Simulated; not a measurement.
Rows from a G0W0 calculation on SbAs (honeycomb multilayer) (G0W0 on PBE, plane waves, PAW; PAW set soft_1; 6×6×1 mesh, 559 empty bands, screening to 65 eV, PAW set soft_1 files), in eV. Spin-orbit coupling is left out.

```tsv
row	Σx	Σc	Vxc	Z
A	-8.29	-3.13	-11.72	0.74
B	-7.93	-2.96	-11.14	0.75
C	-14.60	1.07	-13.13	0.72
D	-9.64	-3.52	-13.66	0.74
E	-9.41	-3.30	-13.16	0.75
F	-15.66	0.90	-14.44	0.73
```

**Question.** Which rows are filled states and which are empty ones, and how can one tell?

Filled: C and F. Empty: A, B, D and E. The sign of Σc tells: for a filled state bare exchange, which holds its interaction with itself, lies below Vxc (Σx − Vxc is -1.2 eV or lower here) and screening gives part back as a positive Σc. For an empty state Σx lies above Vxc (+3.2 eV or more) and the Coulomb hole leaves Σc negative.

Cost of the run (G0W0, PBE, SbAs, 4 atoms, k-mesh 6×6×1, cutoff 420 eV, 559 empty bands, screening cutoff 65 eV, contour deformation): 17 min of wall time on 4 threads of Arm Neoverse N1, shared host.

[Paths, hosts, dates, memory and timing lines, banners, echoed tables and standing remarks are left out of the program output.]

[Logs are printed without paths, hosts, clocks, repeated set-up lines and the standing remarks that a program may print on its own settings, such as how far it seeks lower states.]

[Runs of the session that timed out or met a known fault of the program may be left out.]

[Cells called generated may have been cut or substituted from an entry of the Crystallography Open Database or the Materials Project.]

[Hosts, paths, dates, database ids (printed as entryN), source tags and the programs' standing remarks are cut or masked in the printed files.]
